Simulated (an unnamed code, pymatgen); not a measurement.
# Indexing a powder pattern

Radiation: Mo Kα (mean) X-rays, λ = 0.71073 Å. One phase. It contains Se, Zn and Cu. Its calculated density is 6.30 g/cm³.

Calculated pattern (pymatgen): kinematic powder X-ray diffraction, neutral independent atoms without anomalous dispersion, Lorentz-polarisation factor of an unpolarised beam without monochromator, isotropic B of 1.06 Å² (Se), 1.08 Å² (Zn) and 1.02 Å² (Cu). Listed are all lines between 1° and 20°, the first 20.

```tsv
2θ (°)	I
7.099	5.2
7.538	4.3
7.759	9.7
11.202	8.8
12.212	1.5
12.436	5.1
12.839	4.5
13.573	6.9
14.226	27.5
14.259	100.0
14.706	34.0
15.109	51.8
15.554	4.6
15.711	16.5
16.572	0.7
16.960	6.1
19.297	18.1
19.360	3.3
19.490	54.3
19.592	8.9
```

Q: What are the crystal system, the lattice parameters and the possible space groups?

The lines index on monoclinic axes, where 1/d² = h²a*² + k²b*² + l²c*² + 2hl a*c* cos β*. Least squares over the listed lines gives a*² = 0.009062, b*² = 0.066368, c*² = 0.030355 and 2a*c* cos β* = 0.016193 Å⁻².

```
2θ (°)  1/d² obs     hkl  1/d² calc
 7.099   0.03035     001    0.03035
 7.538   0.03422  2 0 -1    0.03422
 7.759   0.03625     200    0.03625
11.202   0.07543     110    0.07543
12.212   0.08959  1 1 -1    0.08959
12.436   0.09290  2 0 -2    0.09290
12.839   0.09899     201    0.09899
13.573   0.11058  4 0 -1    0.11058
14.226   0.12142     002    0.12142
14.259   0.12198     111    0.12198
14.706   0.12970  3 1 -1    0.12970
15.109   0.13687  4 0 -2    0.13687
15.554   0.14500     400    0.14500
15.711   0.14792     310    0.14793
16.572   0.16446  1 1 -2    0.16446
16.960   0.17220  3 1 -2    0.17219
19.297   0.22244     202    0.22244
19.360   0.22388  4 0 -3    0.22387
19.490   0.22687     311    0.22686
19.592   0.22923     112    0.22923
```

Cell: a = 12.0362 Å, b = 3.8817 Å, c = 6.5765 Å, β = 119.22°; volume 268.2 Å³. Other choices of a and c in the same plane describe the same lattice.

All indices obey h+k=2n, so the lattice is C-centred (C). The space group sets no further condition on zones or rows. Absences alone leave C2, Cm and C2/m; intensities must choose among them.

The cell's mass is ρV/1.6605 = 1017 u, which 2 × ZnCu2Se4 (508.34 u each) matches.

Structure used (ZnCu2Se4, C2/m (no. 12)):

| site | atom | x | y | z |
| --- | --- | --- | --- | --- |
| 4i | Se | 0.6347 | 0 | 0.9731 |
| 4i | Se | 0.8832 | 0 | 0.5338 |
| 2a | Zn | 0 | 0 | 0 |
| 4i | Cu | 0.7340 | 0 | 0.7174 |

A made-up structure: cell and coordinates come from a PBE relaxation of a made-up starting structure.

Wall times of the underlying runs (ZnCu2Se4), all on 4 threads of Intel Xeon Platinum 8488C (Sapphire Rapids), shared host:

| program | run | level | atoms | k-mesh | cutoff | wall time |
| --- | --- | --- | --- | --- | --- | --- |
| pymatgen | X-ray powder pattern | – | – | – | – | 1.4 s |
| unnamed code | cell relaxation | PBE, spin-polarised | 7 | 8×8×5 | 420 eV | 2.4 min |

[Logs are printed without paths, hosts, clocks, repeated set-up lines and the standing remarks that a program may print on its own settings, such as how far it seeks lower states.]

[A formula made up here can match a known compound.]
